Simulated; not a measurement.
# 2H-WS2 5 layers, 2H (AA'): dipole of the cell against applied field, fitted and tested on a withheld row

System: 2H-WS2 5 layers, 2H (AA'), 10 S and 5 W in the cell. Cell as run: a = 3.155, b = 3.155, c = 45.455 Å, angles 90.0, 90.0, 120.0°, 15 atoms. From the study “5-layer 2H-WS2 (2H stacking) in a perpendicular field”.

Method: plane-wave DFT, PBE-D3(BJ), built-in PAW; response to a field along the normal, atoms held. The program's warnings: xc potential rough in thin density. Semilocal functionals give gaps that are too small, and excitons are not included. Spin-orbit coupling is left out, which matters for the bands of elements this heavy.

The table, with one value held back:

```csv
applied field (V/Å),dipole of the cell (e·Å)
-0.1,-0.1227
0,0.0000
0.1,?
0.2,0.2453
0.3,0.3681
```

**Question.** What dipole of the cell should the row at applied field = 0.1 V/Å hold? Fit a suitable law to the other rows.

**Law.** In a weak field the induced dipole is proportional to the field, so the points should lie on a straight line whose intercept is the permanent dipole. In symbols, p = c0 + c1 F, with dipole of the cell in e·Å.

**Fit.** Least squares on 4 rows: the means are 0.1 for F and 0.122675 for the value; the sums about the means are Sxx = 0.1 and Sxy = 0.12269. So c1 = Sxy/Sxx = 1.2269 and c0 = 0.122675 − c1 × 0.1 = -1.5000e-5.

```csv
applied field (V/Å),computed,fit,computed − fit
-0.1,-0.1227,-0.12271,0.00001
0,0.0000,-0.00002,0.00002
0.2,0.2453,0.24537,-0.00007
0.3,0.3681,0.36806,0.00004
```

The slope, 1.23 e Å²/V, is the response of the cell; times 14.40 eV Å it is a polarisability volume α of 17.7 Å³. Over the cell's area of 8.622 Å², 4πα/A = 25.8 Å, which in a slab model is d (1 − 1/ε).

**Prediction.** At applied field = 0.1 V/Å the law predicts 0.12268 e·Å. The computed value is 0.1227 e·Å, within one unit of its last digit of the prediction. The row lies between fitted rows, so this is an interpolation. The miss is of the size of the rounding of the printed values.

Wall times in the study that this comes from, which may hold more runs than are used here (PBE-D3(BJ), WS2, 15 atoms, k-mesh 18×18×1, cutoff 420 eV), all on 4 threads of Arm Neoverse V1, shared host:

| run | runs | wall time |
| --- | --- | --- |
| SCF, bands and DOS | 1 | 85 s |
| SCF and bands | 4 | 88 to 89 s each |

[Logs are printed without paths, hosts, clocks, repeated set-up lines and the standing remarks that a program may print on its own settings, such as how far it seeks lower states.]

[Hosts, paths, dates, database ids (printed as entryN), source tags and the programs' standing remarks are cut or masked in the printed files.]

[Maps of the electrostatic potential energy from the program leave out the sawtooth potential of an applied field or a dipole correction, so their vacuum need not be flat; planar profiles and work functions include it.]
